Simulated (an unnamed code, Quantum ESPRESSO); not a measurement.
# Lattice dynamics of CaOs (Pm-3m) in two programs

How does CaOs (Pm-3m) vibrate, and is this structure a minimum?

Main program and level: Quantum ESPRESSO 7.5; DFT LDA, scalar-relativistic, plane waves, JTH PAW pseudopotentials.

The structure was built from a prototype and need not be the compound's stable phase.

## Step 1: Starting point

It takes space group Pm-3m (No. 221, cubic). The conventional cell has a = 3.763 Å, b = 3.763 Å, c = 3.763 Å, α = 90.00°, β = 90.00°, γ = 90.00°. Ca has 8 Os at 3.26 Å nearest. Os has 8 Ca at 3.26 Å nearest. Farther neighbours are not listed.

## Step 2: A first look

Before anything dear is run, a loose run with smearing shows whether this is a metal and how far the cell is from rest.

probe.in

```
 &control
    calculation='scf',
    prefix='x',
    outdir='./tmp',
    pseudo_dir='./pseudo',
    tprnfor=.true.,
    tstress=.true.,
    verbosity='high',
 /
 &system
    ibrav=0,
    nat=2,
    ntyp=2,
    ecutwfc=40.0,
    ecutrho=200.0,
    occupations='smearing',
    smearing='gaussian',
    degauss=0.01,
 /
 &electrons
    conv_thr=1.0d-07,
    mixing_beta=0.7,
    electron_maxstep=100,
 /
ATOMIC_SPECIES
 Ca     40.0780  Ca.upf
 Os    190.2300  Os.upf
CELL_PARAMETERS angstrom
     3.763242070    0.000000000    0.000000000
     0.000000000    3.763242070    0.000000000
     0.000000000    0.000000000    3.763242070
ATOMIC_POSITIONS crystal
 Ca     0.000000000   0.000000000   0.000000000
 Os     0.500000000   0.500000000   0.500000000
K_POINTS automatic
 6 6 6 0 0 0
```

Command:

```bash
> OMP_NUM_THREADS=1 mpirun -n 4 pw.x -nk 4 -in probe.in > probe.out
```

Log:

```text
[banners, grids, parts of the stress and lines that vanish by symmetry left out]
Program PWSCF v.7.5
     file Ca.upf: wavefunction(s)  4S 3P 0P 3D 0D renormalized
     file Os.upf: wavefunction(s)  6S 0S 0P 0P 5D 0D renormalized
[...]
kinetic-energy cutoff     =      40.0000  Ry
     charge density cutoff     =     200.0000  Ry
     scf convergence threshold =      1.0E-07
[...]
Exchange-correlation= SLA PW NOGX NOGC
                           (   1   4   0   0   0   0   0)
[...]
48 Sym. Ops., with inversion, found
[...]
(     0          1          0      )
                  (     0          0          1      )
[...]
(  0.0000000  1.0000000  0.0000000 )
                  (  0.0000000  0.0000000  1.0000000 )
[...]
(     0         -1          0      )
[...]
(  0.0000000 -1.0000000  0.0000000 )
[...]
(     0          0          1      )
                  (     1          0          0      )
[...]
( -1.0000000  0.0000000  0.0000000 )
                  (  0.0000000  1.0000000  0.0000000 )
[...]
number of k points=    20  Gaussian smearing, width (Ry)=  0.0100
[...]
End of self-consistent calculation
[...]
the Fermi energy is     6.9664 ev
!    total energy              =    -808.12088766 Ry
[...]
convergence has been achieved in  11 iterations
[...]
atom    1 type  1   force =     0.00000000    0.00000000    0.00000000
     atom    2 type  2   force =     0.00000000    0.00000000    0.00000000
[...]
Total force =     0.000000     Total SCF correction =     0.000000
[...]
total   stress  (Ry/bohr**3)                   (kbar)     P=     -179.68
[...]
XML data file, charge density, pseudopotentials, collected wavefunctions

   JOB DONE.
```

Elapsed: 4.8 s, on 4 MPI ranks of Intel Xeon Platinum 8223CL at 3.00GHz (Skylake/Cascade Lake), shared host; 18 s of CPU time.

Numbers from this step:

* volume per atom: 26.65 Å³
* pressure: -17.97 GPa
* gap on the k-mesh: 0 eV

No gap opens on this mesh, so smearing is kept; the start stands at -18 GPa.

## Step 3: Relaxation

The relaxation runs at a cutoff a fifth above that of the response, since stress converges more slowly with the basis than frequencies do. Forces and stress are brought to rest with tight thresholds.

relax.in

```
 &control
    calculation='vc-relax',
    prefix='x',
    outdir='./tmp',
    pseudo_dir='./pseudo',
    tprnfor=.true.,
    tstress=.true.,
    forc_conv_thr=2.0d-05,
    etot_conv_thr=1.0d-07,
    nstep=40,
 /
 &system
    ibrav=0,
    nat=2,
    ntyp=2,
    ecutwfc=48,
    ecutrho=240.0,
    occupations='smearing',
    smearing='gaussian',
    degauss=0.02,
 /
 &electrons
    conv_thr=1.0d-11,
    mixing_beta=0.7,
    electron_maxstep=100,
 /
 &ions
 /
 &cell
    press_conv_thr=0.2,
 /
ATOMIC_SPECIES
 Ca     40.0780  Ca.upf
 Os    190.2300  Os.upf
CELL_PARAMETERS angstrom
     3.763242070    0.000000000    0.000000000
     0.000000000    3.763242070    0.000000000
     0.000000000    0.000000000    3.763242070
ATOMIC_POSITIONS crystal
 Ca     0.000000000   0.000000000   0.000000000
 Os     0.500000000   0.500000000   0.500000000
K_POINTS automatic
 8 8 8 0 0 0
```

Command:

```bash
> OMP_NUM_THREADS=1 mpirun -n 4 pw.x -nk 4 -in relax.in > relax.out
```

Log:

```text
[banners, grids, parts of the stress and lines that vanish by symmetry left out]
[banner, memory and clock lines left out]
Program PWSCF v.7.5

[...]
kinetic-energy cutoff     =      48.0000  Ry
     charge density cutoff     =     240.0000  Ry
     scf convergence threshold =      1.0E-11
[...]
energy convergence thresh.=      1.0E-07
     force convergence thresh. =      2.0E-05
     press convergence thresh. =      2.0E-01
     Exchange-correlation= SLA PW NOGX NOGC
                           (   1   4   0   0   0   0   0)
[...]
48 Sym. Ops., with inversion, found
[...]
number of k points=    35  Gaussian smearing, width (Ry)=  0.0200
[...]
End of self-consistent calculation
[...]
the Fermi energy is     7.0922 ev
!    total energy              =    -808.12328482 Ry
[...]
convergence has been achieved in  13 iterations
[...]
atom    1 type  1   force =     0.00000000    0.00000000    0.00000000
     atom    2 type  2   force =     0.00000000    0.00000000    0.00000000
     Total force =     0.000000     Total SCF correction =     0.000000
[...]
total   stress  (Ry/bohr**3)                   (kbar)     P=     -172.69
[...]
number of bfgs steps    =   0
[...]
CELL_PARAMETERS (angstrom)
[...]
ATOMIC_POSITIONS (crystal)
Ca               0.0000000000        0.0000000000        0.0000000000
Os               0.5000000000        0.5000000000        0.5000000000
[...]
New effective cutoffs (rho, wfc):  254.36   50.93
[...]
End of self-consistent calculation
[...]
the Fermi energy is     8.0613 ev
!    total energy              =    -808.15827021 Ry
[...]
convergence has been achieved in  12 iterations
[...]
atom    1 type  1   force =     0.00000000    0.00000000    0.00000000
     atom    2 type  2   force =     0.00000000    0.00000000    0.00000000
     Total force =     0.000000     Total SCF correction =     0.000000
[...]
total   stress  (Ry/bohr**3)                   (kbar)     P=     -160.04
[...]
number of bfgs steps    =   1
[...]
WARNING: bfgs curvature condition failed, Theta= 0.916
[...]
CELL_PARAMETERS (angstrom)
[...]
ATOMIC_POSITIONS (crystal)
Ca               0.0000000000        0.0000000000        0.0000000000
Os               0.5000000000        0.5000000000        0.5000000000
[...]
New effective cutoffs (rho, wfc):  279.10   55.88
[...]
End of self-consistent calculation
[...]
the Fermi energy is     9.7703 ev
!    total energy              =    -808.19894527 Ry
[...]
convergence has been achieved in  18 iterations
[...]
atom    1 type  1   force =     0.00000000    0.00000000    0.00000000
     atom    2 type  2   force =     0.00000000    0.00000000    0.00000000
     Total force =     0.000000     Total SCF correction =     0.000000
[...]
total   stress  (Ry/bohr**3)                   (kbar)     P=     -111.88
[...]
number of bfgs steps    =   2
[...]
CELL_PARAMETERS (angstrom)
[...]
ATOMIC_POSITIONS (crystal)
[...]
New effective cutoffs (rho, wfc):  323.57   64.79
[...]
End of self-consistent calculation
[...]
the Fermi energy is    13.0773 ev
!    total energy              =    -808.21152547 Ry
[...]
atom    2 type  2   force =     0.00000000    0.00000000    0.00000000
     Total force =     0.000000     Total SCF correction =     0.000000
[...]
total   stress  (Ry/bohr**3)                   (kbar)     P=      -18.56
[...]
number of bfgs steps    =   4
[...]
CELL_PARAMETERS (angstrom)
[...]
ATOMIC_POSITIONS (crystal)
[...]
New effective cutoffs (rho, wfc):  308.00   61.67
[...]
the Fermi energy is    11.8859 ev
!    total energy              =    -808.21622662 Ry
[...]
convergence has been achieved in  11 iterations
[...]
atom    1 type  1   force =     0.00000000    0.00000000    0.00000000
     atom    2 type  2   force =     0.00000000    0.00000000    0.00000000
     Total force =     0.000000     Total SCF correction =     0.000000
[...]
total   stress  (Ry/bohr**3)                   (kbar)     P=       -2.19
[...]
number of bfgs steps    =   5
[...]
CELL_PARAMETERS (angstrom)
[...]
ATOMIC_POSITIONS (crystal)
[...]
New effective cutoffs (rho, wfc):  308.45   61.76
[...]
the Fermi energy is    11.9201 ev
!    total energy              =    -808.21623055 Ry
[...]
convergence has been achieved in   9 iterations
[...]
atom    1 type  1   force =     0.00000000    0.00000000    0.00000000
     atom    2 type  2   force =     0.00000000    0.00000000    0.00000000
     Total force =     0.000000     Total SCF correction =     0.000000
[...]
total   stress  (Ry/bohr**3)                   (kbar)     P=        0.07
[...]
number of bfgs steps    =   6
[...]
small trust_radius: resetting bfgs history
[...]
CELL_PARAMETERS (angstrom)
[...]
ATOMIC_POSITIONS (crystal)
[...]
New effective cutoffs (rho, wfc):  308.44   61.76
[...]
End of self-consistent calculation
[...]
the Fermi energy is    11.9195 ev
!    total energy              =    -808.21623055 Ry
[...]
convergence has been achieved in   6 iterations
[...]
atom    1 type  1   force =     0.00000000    0.00000000    0.00000000
     atom    2 type  2   force =     0.00000000    0.00000000    0.00000000
     Total force =     0.000000     Total SCF correction =     0.000000
[...]
total   stress  (Ry/bohr**3)                   (kbar)     P=        0.03
[...]
bfgs converged in   8 scf cycles and   7 bfgs steps
[...]
End of BFGS Geometry Optimization
     Final enthalpy           =    -808.2162305545 Ry
     File ./tmp/x.bfgs deleted, as requested
[...]
CELL_PARAMETERS (angstrom)
[...]
ATOMIC_POSITIONS (crystal)
Ca               0.0000000000        0.0000000000        0.0000000000
Os               0.5000000000        0.5000000000        0.5000000000
[...]
Final scf calculation at the relaxed structure.
[...]
kinetic-energy cutoff     =      48.0000  Ry
     charge density cutoff     =     240.0000  Ry
     scf convergence threshold =      1.0E-13
[...]
press convergence thresh. =      2.0E-01
     Exchange-correlation= SLA PW NOGX NOGC
                           (   1   4   0   0   0   0   0)
[...]
48 Sym. Ops., with inversion, found
[...]
number of k points=    35  Gaussian smearing, width (Ry)=  0.0200
[...]
c_bands:  1 eigenvalues not converged
     c_bands:  1 eigenvalues not converged
[...]
End of self-consistent calculation
[...]
the Fermi energy is    11.9196 ev
!    total energy              =    -808.21596608 Ry
[...]
convergence has been achieved in  23 iterations
[...]
atom    1 type  1   force =     0.00000000    0.00000000    0.00000000
     atom    2 type  2   force =     0.00000000    0.00000000    0.00000000
     Total force =     0.000000     Total SCF correction =     0.000000
[...]
total   stress  (Ry/bohr**3)                   (kbar)     P=        0.13
[...]
XML data file, charge density, pseudopotentials, collected wavefunctions
```

Elapsed: 48 s, on 4 MPI ranks.

Step by step:

```
step  energy less that of the first step (eV)  largest force (eV/Å)  pressure (GPa)  volume (Å³)
   1                                   0.0000                0.0000          -17.27        53.29
   2                                  -0.4760                0.0000          -16.00        48.74
   3                                  -1.0294                0.0000          -11.19        42.40
   4                                  -1.2006                0.0000            8.64        33.97
   5                                  -1.2605                0.0000           -1.86        37.19
   6                                  -1.2645                0.0000           -0.22        36.58
   7                                  -1.2646                0.0000            0.01        36.50
   8                                  -1.2646                0.0000            0.00        36.50
   9                                  -1.2610                0.0000            0.01        36.50
```

```
conventional cell, symmetrised  before  after   change
                         a (Å)   3.763  3.317  -11.9 %
                         b (Å)   3.763  3.317  -11.9 %
                         c (Å)   3.763  3.317  -11.9 %
              volume (Å³/atom)   26.65  18.25  -31.5 %
```

Final coordinates:

```xyz
2
Lattice="3.3171 0.0000 0.0000 0.0000 3.3171 0.0000 0.0000 0.0000 3.3171" Properties=species:S:1:pos:R:3 pbc="T T T"
Ca    0.0000    0.0000    0.0000
Os    1.6586    1.6586    1.6586
```

The last row of the table of steps is pw.x's closing run on a basis chosen anew for the final cell, so its energy can jump.

Read from the output:

```
volume per atom : 18.25 Å³
pressure        : 0.01300 GPa
```

The volume changes by -31.5 % from the cell with which this run began.

## Step 4: Ground state

The response is built on this ground state, so it is converged far tighter than an energy would need. Smearing stays on, as the first look found no gap above 0.3 eV.

scf.in

```
 &control
    calculation='scf',
    prefix='x',
    outdir='./tmp',
    pseudo_dir='./pseudo',
    tprnfor=.true.,
    tstress=.true.,
 /
 &system
    ibrav=0,
    nat=2,
    ntyp=2,
    ecutwfc=40.0,
    ecutrho=200.0,
    occupations='smearing',
    smearing='gaussian',
    degauss=0.02,
 /
 &electrons
    conv_thr=1.0d-12,
    mixing_beta=0.7,
    electron_maxstep=100,
 /
ATOMIC_SPECIES
 Ca     40.0780  Ca.upf
 Os    190.2300  Os.upf
CELL_PARAMETERS angstrom
     3.317121857    0.000000000    0.000000000
     0.000000000    3.317121857    0.000000000
     0.000000000    0.000000000    3.317121857
ATOMIC_POSITIONS crystal
 Ca     0.000000000   0.000000000   0.000000000
 Os     0.500000000   0.500000000   0.500000000
K_POINTS automatic
 8 8 8 0 0 0
```

Command:

```bash
> OMP_NUM_THREADS=1 mpirun -n 4 pw.x -nk 4 -in scf.in > scf.out
```

Log:

```text
[banners, grids, parts of the stress and lines that vanish by symmetry left out]
[banner, memory and clock lines left out]
Program PWSCF v.7.5

[...]
kinetic-energy cutoff     =      40.0000  Ry
     charge density cutoff     =     200.0000  Ry
     scf convergence threshold =      1.0E-12
[...]
Exchange-correlation= SLA PW NOGX NOGC
                           (   1   4   0   0   0   0   0)
[...]
48 Sym. Ops., with inversion, found
[...]
number of k points=    35  Gaussian smearing, width (Ry)=  0.0200
[...]
End of self-consistent calculation
[...]
the Fermi energy is    11.9199 ev
!    total energy              =    -808.21575421 Ry
[...]
convergence has been achieved in  20 iterations
[...]
atom    1 type  1   force =     0.00000000    0.00000000    0.00000000
     atom    2 type  2   force =     0.00000000    0.00000000    0.00000000
     Total force =     0.000000     Total SCF correction =     0.000000
[...]
total   stress  (Ry/bohr**3)                   (kbar)     P=       -0.96
[...]
XML data file, charge density, pseudopotentials, collected wavefunctions
```

Run time: 5.5 s. Hardware: 4 MPI ranks.

Numbers from this step:

```
pressure : -0.09600 GPa
```

The cell stands at -0.096 GPa, close enough for phonons.

[end of part 1 of 4]

[Host names and launcher messages were left out of these logs when they were recorded.]

[Logs are printed without paths, hosts, clocks, repeated set-up lines and the standing remarks that a program may print on its own settings, such as how far it seeks lower states.]

[Hosts, paths, dates, database ids (printed as entryN), source tags and the programs' standing remarks are cut or masked in the printed files.]
